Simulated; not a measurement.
# Cl on Ru(0001): change of the work function, part 3 of 4

Aim: the work function of Ru(0001) at several coverages of Cl (fcc site), and the dipole that each adsorbate carries.

Plane-wave DFT, PBE, built-in PAW.

So far, work function, upper face (eV): step 2 (the clean slab) 5.05; step 3 (37 atoms, coverage 0.111 ML, cell 3x3) 4.93.

## (4) Adsorbate added, k-mesh 6×6×1, coverage 0.25 ML

System of this step: Cl/Ru(0001). The cell holds 17 atoms: 16 Ru and 1 Cl. Cell: a = 5.400 Å, b = 5.400 Å, c = 26.405 Å, α = 90.0°, β = 90.0°, γ = 60.0°. Vacuum lies along c.

Another coverage, to see how the dipoles act on each other as their distance changes.

input.yaml

```yaml
crystal:
  lattice:
    - [5.4, 0.0, 0.0]
    - [2.7, 4.6765371804, 0.0]
    - [0.0, 0.0, 26.404907847]
  atoms:
    - { symbol: Ru, position: [0.3333333333, 0.3333333333, 0.3408457266] }
    - { symbol: Ru, position: [0.0, 0.0, 0.4218306712] }
    - { symbol: Ru, position: [0.3333333333, 0.3333333333, 0.5035499017] }
    - { symbol: Ru, position: [0.0, 0.0, 0.5825169829] }
    - { symbol: Ru, position: [0.3333333333, 0.8333333333, 0.3408457266] }
    - { symbol: Ru, position: [0.0, 0.5, 0.4218306712] }
    - { symbol: Ru, position: [0.3333333333, 0.8333333333, 0.5035499017] }
    - { symbol: Ru, position: [0.0, 0.5, 0.5825169829] }
    - { symbol: Ru, position: [0.8333333333, 0.3333333333, 0.3408457266] }
    - { symbol: Ru, position: [0.5, 0.0, 0.4218306712] }
    - { symbol: Ru, position: [0.8333333333, 0.3333333333, 0.5035499017] }
    - { symbol: Ru, position: [0.5, 0.0, 0.5825169829] }
    - { symbol: Ru, position: [0.8333333333, 0.8333333333, 0.3408457266] }
    - { symbol: Ru, position: [0.5, 0.5, 0.4218306712] }
    - { symbol: Ru, position: [0.8333333333, 0.8333333333, 0.5035499017] }
    - { symbol: Ru, position: [0.5, 0.5, 0.5825169829] }
    - { symbol: Cl, position: [0.1666666667, 0.1666666667, 0.6591542734] }
kpoints:
  mp_grid: { grid: [6, 6, 1] }
hamiltonian:
  xc: pbe
scf:
  occupations: { method: fermi_dirac, width: 0.1 }
  convergence: { dr2_threshold: 1.0e-08 }
efield:
  axis: 3
  dipole_correction: true
  ramp_position: 0.97
  ramp_width: 0.06
relax:
  f_tol: 0.02
  max_steps: 60
  constraints: [{ sites: [0, 1, 4, 5, 8, 9, 12, 13] }]
output:
  dos: { projected: true, e_range: [-8, 4] }
  write_potential: true
  write_density: true
  volumetric_format: npy
  elf: true
```

Run with:

```
dft run input.yaml --threads 4 --pin off --max-ram 16384MiB --backend cpu --events-out ev --progress --plain --runs-dir out
```

Numbers of over 12 decimals in the logs are rounded to 6 here.

The program printed:

```text
[...]
Crystal: 17 atoms, lattice volume = 666.811 Å³
Basis set: ecut = 420 eV, 12935 PW (Γ), exchange–correlation on 80×80×360 points (8 copies of the dense FFT grid, shifted against one another)
Bands: 158, of which v1, the nominal top of the filled ones, is band 132 counted from 1 (131 counted from 0)
Symmetry: 6 space group operations
[...]
k-points: 7 of 36 (time reversal used)
[...]
SCF iter   1: F=—  HF=-95132.697943 eV  |F-HF|=—  |Δ(HF+E_count)|=         —  Δρ=1.04e-2  dr2=3.84e0  ethr=1.77e-3  p=0.042 e·Å  D=1.15e-2 V/Å  ΔV_dip=-0.30 eV  dr2_dipole=6.13e-2  V_vac-E_F(+/−)=4.41/4.72 eV  ⟨swp⟩=8.1  Hψ=4575  notcnv=0
[...]
SCF iter  11: F=-95132.605204 eV  HF=-95132.605204 eV  |F-HF|=1.06e-8  |Δ(HF+E_count)|=   2.29e-8  Δρ=2.96e-7  dr2=1.53e-9  ethr=3.80e-12  p=0.010 e·Å  D=2.63e-3 V/Å  ΔV_dip=-0.07 eV  dr2_dipole=2.23e-10  V_vac-E_F(+/−)=4.95/5.02 eV  ⟨swp⟩=9.7  Hψ=7291  notcnv=0
SCF 1 converged in 11 iterations: F = -95132.605204 eV  dr2 = 1.53e-9
[...]
relax step   1: F+E_penalty+E_count = -95132.60520408 eV  Δ(F+E_penalty+E_count) = +0.000e0 eV  max|allowed force component| = 5.064e-1 eV/Å  Δτ_max = 0.0000 Å  (11 SCF iters, accepted)
[...]
SCF iter   8: F=-95132.630923 eV  HF=-95132.630923 eV  |F-HF|=7.87e-8  |Δ(HF+E_count)|=   1.21e-7  Δρ=1.06e-6  dr2=8.06e-9  ethr=3.80e-12  p=0.022 e·Å  D=5.86e-3 V/Å  ΔV_dip=-0.15 eV  dr2_dipole=6.82e-10  V_vac-E_F(+/−)=4.86/5.01 eV  ⟨swp⟩=9.6  Hψ=9028  notcnv=0
SCF 2 converged in 8 iterations: F = -95132.630923 eV  dr2 = 8.06e-9
relax step   2: F+E_penalty+E_count = -95132.63092314 eV  Δ(F+E_penalty+E_count) = -2.572e-2 eV  max|allowed force component| = 1.560e-1 eV/Å  Δτ_max = 0.0524 Å  (8 SCF iters, accepted)
SCF iter   1: F=—  HF=-95132.634061 eV  |F-HF|=—  |Δ(HF+E_count)|=         —  Δρ=7.09e-4  dr2=8.35e-3  ethr=1.92e-5  p=0.022 e·Å  D=5.86e-3 V/Å  ΔV_dip=-0.15 eV  dr2_dipole=3.56e-4  V_vac-E_F(+/−)=4.86/5.01 eV  ⟨swp⟩=2.1  Hψ=1979  notcnv=0
[...]
SCF iter   8: F=-95132.633997 eV  HF=-95132.633997 eV  |F-HF|=1.52e-8  |Δ(HF+E_count)|=   7.86e-8  Δρ=5.30e-7  dr2=3.24e-9  ethr=3.80e-12  p=0.027 e·Å  D=7.34e-3 V/Å  ΔV_dip=-0.19 eV  dr2_dipole=2.19e-10  V_vac-E_F(+/−)=4.82/5.01 eV  ⟨swp⟩=11.6  Hψ=8511  notcnv=0
SCF 3 converged in 8 iterations: F = -95132.633997 eV  dr2 = 3.24e-9
relax step   3: F+E_penalty+E_count = -95132.63399685 eV  Δ(F+E_penalty+E_count) = -3.074e-3 eV  max|allowed force component| = 4.940e-2 eV/Å  Δτ_max = 0.0139 Å  (8 SCF iters, accepted)
SCF iter   1: F=—  HF=-95132.633480 eV  |F-HF|=—  |Δ(HF+E_count)|=         —  Δρ=1.98e-4  dr2=1.66e-3  ethr=2.78e-6  p=0.027 e·Å  D=7.34e-3 V/Å  ΔV_dip=-0.19 eV  dr2_dipole=5.20e-4  V_vac-E_F(+/−)=4.82/5.01 eV  ⟨swp⟩=2.0  Hψ=1776  notcnv=0
[...]
SCF iter   6: F=-95132.634127 eV  HF=-95132.634127 eV  |F-HF|=7.88e-8  |Δ(HF+E_count)|=   3.54e-7  Δρ=8.01e-7  dr2=4.64e-9  ethr=3.80e-12  p=0.028 e·Å  D=7.57e-3 V/Å  ΔV_dip=-0.20 eV  dr2_dipole=2.35e-10  V_vac-E_F(+/−)=4.81/5.01 eV  ⟨swp⟩=10.6  Hψ=8372  notcnv=0
SCF 4 converged in 6 iterations: F = -95132.634127 eV  dr2 = 4.64e-9
relax step   4: F+E_penalty+E_count = -95132.63412726 eV  Δ(F+E_penalty+E_count) = -1.304e-4 eV  max|allowed force component| = 5.055e-3 eV/Å  Δτ_max = 0.0036 Å  (6 SCF iters, accepted)
[...]
SCF converged after 6 iterations
Free energy (F): -95132.634127 eV
[...]
Internal energy: -95132.004008 eV  (E = F + TS)
E sigma→0 (E₀):  -95132.319068 eV
Entropy (-TS):   -0.630119 eV (-37.066 meV/atom)
Fermi energy:    4.742712 eV
Dipole field:    D = 0.007577 V/Å  (p = 0.027920 e·Å, saw-weighted, corrected)
Work function:   Φ+ = 4.8139 eV   Φ− = 5.0140 eV
[...]
--- Forces (eV/Å), atoms counted from 1 ---
  atom   1  Ru    -0.03208501    -0.01852429     0.47783473
  atom   2  Ru    -0.04364626    -0.02519918    -0.53854094
  atom   3  Ru     0.00033425     0.00019298     0.00202357
  atom   4  Ru     0.00004732     0.00002732     0.00222872
  atom   5  Ru     0.00000000     0.03704858     0.47783473
  atom   6  Ru    -0.00000000     0.05039836    -0.53854094
  atom   7  Ru     0.00000000    -0.00038596     0.00202357
  atom   8  Ru     0.00000000    -0.00005464     0.00222872
  atom   9  Ru     0.03208501    -0.01852429     0.47783473
  atom  10  Ru     0.04364626    -0.02519918    -0.53854094
  atom  11  Ru    -0.00033425     0.00019298     0.00202357
  atom  12  Ru    -0.00004732     0.00002732     0.00222872
  atom  13  Ru     0.00000000     0.00000000     0.50616264
  atom  14  Ru    -0.00000000    -0.00000000    -0.32921599
  atom  15  Ru    -0.00000000    -0.00000000    -0.00505502
  atom  16  Ru    -0.00000000     0.00000000    -0.00268894
  atom  17  Cl     0.00000000     0.00000000     0.00019921
  max |Σ_I F_I| component: 4.01e-5 eV/Å
--- Band table (eV; the first three rows and the last of 7) ---
  k-point 0: bands = [... 128 lower, 4.9911, 5.3927, 5.6665, 5.6665, 5.7657, 5.8652, 5.8652, 5.9005, ... 22 higher]
  k-point 1: bands = [... 128 lower, 4.8415, 4.9449, 5.2263, 5.2875, 5.4798, 5.6587, 5.6783, 5.7251, ... 22 higher]
  k-point 2: bands = [... 128 lower, 4.3881, 4.4502, 4.4722, 4.6999, 4.8733, 5.0158, 5.1020, 5.1279, ... 22 higher]
  k-point 6: bands = [... 128 lower, 4.2522, 4.2732, 4.3240, 4.6027, 4.7408, 4.8734, 4.8854, 4.9110, ... 22 higher]
--- Relaxed structure (4 steps of the walk, 4 accepted, 0 SCFs on fresh bases) ---
  F+E_penalty+E_count = -95132.63412726 eV   max|allowed force component| = 5.055e-3 eV/Å
  atoms:
    - { symbol: Ru, position: [0.333333, 0.333333, 0.3408457266] }
[...]
- { symbol: Ru, position: [0.333956, 0.333956, 0.503466] }
    - { symbol: Ru, position: [0.0014064, 0.0014064, 0.582534] }
    - { symbol: Ru, position: [0.333333, 0.833333, 0.3408457266] }
    - { symbol: Ru, position: [5.551115123125783e-17, 0.5, 0.4218306712] }
    - { symbol: Ru, position: [0.333956, 0.832087, 0.503466] }
    - { symbol: Ru, position: [0.0014064, 0.497187, 0.582534] }
    - { symbol: Ru, position: [0.833333, 0.333333, 0.3408457266] }
    - { symbol: Ru, position: [0.5, 2.6667121670171404e-17, 0.4218306712] }
    - { symbol: Ru, position: [0.832087, 0.333956, 0.503466] }
    - { symbol: Ru, position: [0.497187, 0.0014064, 0.582534] }
    - { symbol: Ru, position: [0.833333, 0.833333, 0.3408457266] }
    - { symbol: Ru, position: [0.5, 0.5, 0.4218306712] }
    - { symbol: Ru, position: [0.833333, 0.833333, 0.504319] }
    - { symbol: Ru, position: [0.5, 0.5, 0.581749] }
    - { symbol: Cl, position: [0.166667, 0.166667, 0.656649] }
```

Elapsed: 1.7 min, on 4 threads of Arm Neoverse V1, shared host; peak memory 2.6 GiB; 6.8 min of CPU time.

Relaxation path:

```tsv
step	energy less that of the first step (eV)	largest force component (eV/Å)
1	0.0000	0.5064
2	-0.0257	0.1560
3	-0.0288	0.0494
4	-0.0289	0.0051
```

Forces are held to the 6 operations that the run works with; a distortion that breaks them can't arise in this run.

The atoms that moved most (Å):

```tsv
atom	dx	dy	dz	length
Cl17	0.000	0.000	-0.066	0.066
Ru15	0.000	0.000	0.020	0.020
Ru16	0.000	0.000	-0.020	0.020
Ru8	0.000	-0.013	0.000	0.013
Ru4	0.011	0.007	0.000	0.013
Ru12	-0.011	0.007	0.000	0.013
Ru3	0.005	0.003	-0.002	0.006
Ru7	0.000	-0.006	-0.002	0.006
```

Final coordinates:

```cif
data_structure
_symmetry_space_group_name_H-M 'P 1'
_symmetry_Int_Tables_number 1
_cell_length_a 5.4000
_cell_length_b 5.4000
_cell_length_c 26.4049
_cell_angle_alpha 90.000
_cell_angle_beta 90.000
_cell_angle_gamma 60.000
_cell_volume 666.81
loop_
_atom_site_label
_atom_site_type_symbol
_atom_site_fract_x
_atom_site_fract_y
_atom_site_fract_z
_atom_site_occupancy
Ru1 Ru 0.33333 0.33333 0.34085 1
Ru2 Ru 0.00000 0.00000 0.42183 1
Ru3 Ru 0.33396 0.33396 0.50347 1
Ru4 Ru 0.00141 0.00141 0.58253 1
Ru5 Ru 0.33333 0.83333 0.34085 1
Ru6 Ru 0.00000 0.50000 0.42183 1
Ru7 Ru 0.33396 0.83209 0.50347 1
Ru8 Ru 0.00141 0.49719 0.58253 1
Ru9 Ru 0.83333 0.33333 0.34085 1
Ru10 Ru 0.50000 0.00000 0.42183 1
Ru11 Ru 0.83209 0.33396 0.50347 1
Ru12 Ru 0.49719 0.00141 0.58253 1
Ru13 Ru 0.83333 0.83333 0.34085 1
Ru14 Ru 0.50000 0.50000 0.42183 1
Ru15 Ru 0.83333 0.83333 0.50432 1
Ru16 Ru 0.50000 0.50000 0.58175 1
Cl17 Cl 0.16667 0.16667 0.65665 1
```

This step gave:

```
energy at zero smearing        : -95132.3191 eV
work function, upper face      : 4.814 eV
work function, lower face      : 5.014 eV
dipole along the normal        : 0.02792 e·Å
step between the vacuum levels : -0.2000 eV
```

The density of states has structure finer than the step of the table below, so its rows give means over 0.25 eV, whole bins alone (the curve runs from -8 to 1.98 eV). Peaks (eV: height): -3.970: 42.4, -3.400: 53.7, -2.110: 43.3, -1.890: 50.0, -1.620: 45.3, -1.530: 45.5, -0.660: 44.7.

Table of density of states by energy, zero at the Fermi level; means over each step:

energy (eV), density of states (states/eV a cell) and a bar:
```
    -7.75        0.0 
    -7.50        0.4 
    -7.25        0.9 #
    -7.00        1.0 #
    -6.75        1.2 #
    -6.50        3.0 ###
    -6.25        6.2 ######
    -6.00       12.5 ###########
    -5.75       19.1 #################
    -5.50       22.5 #####################
    -5.25       23.8 ######################
    -5.00       21.1 ###################
    -4.75       16.1 ###############
    -4.50       19.6 ##################
    -4.25       22.7 #####################
    -4.00       22.8 #####################
    -3.75       17.6 ################
    -3.50       20.2 ###################
    -3.25        9.0 ########
    -3.00       23.2 #####################
    -2.75       28.7 ##########################
    -2.50       21.3 ###################
    -2.25       30.3 ############################
    -2.00       32.8 ##############################
    -1.75       25.0 #######################
    -1.50       28.1 ##########################
    -1.25       19.8 ##################
    -1.00       15.2 ##############
    -0.75       16.0 ###############
    -0.50       17.1 ################
    -0.25       18.5 #################
     0.00       18.9 #################
     0.25       17.6 ################
     0.50       17.0 ################
     0.75       25.6 #######################
     1.00       29.5 ###########################
     1.25       24.5 ######################
     1.50       25.0 #######################
     1.75       13.1 ############
```

Projected DOS per atom over height of the atomic layer and energy from the Fermi level. Layers: Ru4 Ru4 Ru4 Ru4 Cl from below.

Values in states/eV, 22 rows by 5 columns, each cell a mean:
```
0.88 0.88 0.88 0.90 0.24
1.20 1.85 1.89 1.34 0.24
1.89 1.47 1.64 1.82 0.33
1.20 1.07 0.88 1.04 0.19
1.51 0.90 0.84 1.35 0.18
1.60 0.85 0.78 1.31 0.15
1.16 0.74 0.61 1.00 0.20
1.86 1.35 1.19 1.68 0.36
2.40 1.47 1.35 1.90 0.30
1.66 1.37 1.51 1.90 0.32
1.63 1.58 1.75 1.54 0.27
0.87 1.04 1.07 0.86 0.24
1.08 1.09 1.08 0.90 0.57
1.26 1.50 1.48 1.18 1.28
1.34 1.31 1.02 1.09 0.64
0.87 1.59 1.46 1.08 2.42
0.53 1.68 1.84 0.98 2.01
0.19 0.95 1.31 0.66 1.49
0.04 0.16 0.18 0.29 1.30
0.02 0.08 0.10 0.05 0.09
0.01 0.07 0.08 0.03 0.03
0.00 0.00 0.00 0.00 0.00
```
Columns: height of the atomic layer (Å) from 9 to 17.3; rows upwards: energy from the Fermi level (eV) from -7.96 to 1.95.

Valence density in the ca plane at fractional y = 0.000, with atoms of Ru within 0.2 Å of it. It is the smooth field of the valence electrons, not physical close to the nuclei.

Ten steps, logarithmic in the rise over the least value, from '0' (0.00 × 1e0 e/Å³) to '9' (9.68 × 1e0 e/Å³), each cell a mean:
```
23333589985333333589974110000000000000000000
34433357764334433467752100000000000000000000
45543334433345543334432100000000000000000000
46653333333346653333321100000000000000000000
35543345643345543356542100000000000000000000
33333478874333333578863100000000000000000000
23333589985333333699984211000000000000000000
23333589985333333689974222110000000000000000
34433367764334433467753333310000000000000000
45543334433345543334433444421000000000000000
46653333333346643333333455421000000000000000
35543345543345543356543344321000000000000000
33333478874333333579863232210000000000000000
23333589985333333699984211100000000000000000
```
Columns run along c (16.0 Å, from fractional 0.32 to 0.92 of the cell), rows up along a (5.4 Å). Atoms in or near the plane, at fractional coordinates: Ru at (0.42, 0.00), Ru at (0.58, 0.00), Ru at (0.42, 0.50), Ru at (0.58, 0.50).

ELF in the ca plane at fractional y = 0.000, with atoms of Ru within 0.2 Å of it. It is the smooth field of the valence electrons, not physical close to the nuclei.

Ten even steps from '0' (0.00) to '9' (0.86), each cell a mean:
```
33333376673333333476672111100000000000000000
33223246642322223346642110000000000000000000
34432323323224432323332210000000000000000000
35532333333235532333333210000000000000000000
33323334433323323334432110000000000000000000
33233367763332233367762110000000000000000000
43333375474233332474573112221000000000000000
33333376673333333475662256653100000000000000
33223346643322223356632589975210000000000000
34432323323224432333323799996310000000000000
35532333333235532333324899997310000000000000
33323334433323323334422699986310000000000000
33233367763332233467751378864200000000000000
43333374474233333474572134432000000000000000
```
Columns run along c (16.0 Å, from fractional 0.32 to 0.92 of the cell), rows up along a (5.4 Å). Atoms in or near the plane, at fractional coordinates: Ru at (0.42, 0.00), Ru at (0.58, 0.00), Ru at (0.42, 0.50), Ru at (0.58, 0.50).

Electrostatic potential energy in the ca plane at fractional y = 0.000, with atoms of Ru within 0.2 Å of it. With pseudopotentials it is smooth inside the atoms' cores, unlike the true potential.

Values in eV, 8 rows by 16 columns, each cell a mean:
```
  2   2 -48 -37   3   2 -28 -54   3   9  10  10  10  10  10  10
-14  -3  -1   0  -6 -12   1  -2   8   9  10  10  10  10  10  10
 -9  -1 -10  -6  -3  -8  -3 -11   7   9  10  10  10  10  10  10
  5   3 -60 -48   4   4 -38 -68   2   9  10  10  10  10  10  10
  3   2 -49 -38   3   2 -29 -57   1   7   9  10  10  10  10  10
-14  -3  -1   0  -7 -11   1  -3   0  -3   9  10  10  10  10  10
 -9  -1 -11  -7  -4  -7  -4 -14   1   0   9  10  10  10  10  10
  5   3 -60 -48   4   4 -38 -68   1   8   9  10  10  10  10  10
```
Columns run along c (16.0 Å, from fractional 0.32 to 0.92 of the cell; values clipped at the 3rd and 97th percentile), rows up along a (5.4 Å). Atoms in or near the plane, at fractional coordinates: Ru at (0.42, 0.00), Ru at (0.58, 0.00), Ru at (0.42, 0.50), Ru at (0.58, 0.50).

The relaxation took 4 steps and lowered the energy by 0.029 eV; the largest force on the free atoms ends at 0.0051 eV/Å.

By hand: a sheet of dipoles makes a step −p/(ε₀A) in the electron's potential. With e/ε₀ = 180.95 V·Å, p = 0.02792 e·Å and A = 25.25 Å², that is −180.95 × (0.02792) / 25.25 = -0.200 eV, and the two vacuum levels of the run differ by -0.200 eV.

The covered face has 4.81 eV, -0.23 eV against the clean one; the bare back face has moved by -0.06 eV, a measure of how thin the slab is.

[end of part 3 of 4]

[Logs are printed without paths, hosts, clocks, repeated set-up lines and the standing remarks that a program may print on its own settings, such as how far it seeks lower states.]

[Hosts, paths, dates, database ids (printed as entryN), source tags and the programs' standing remarks are cut or masked in the printed files.]

[Maps of the electrostatic potential energy from the program leave out the sawtooth potential of an applied field or a dipole correction, so their vacuum need not be flat; planar profiles and work functions include it.]
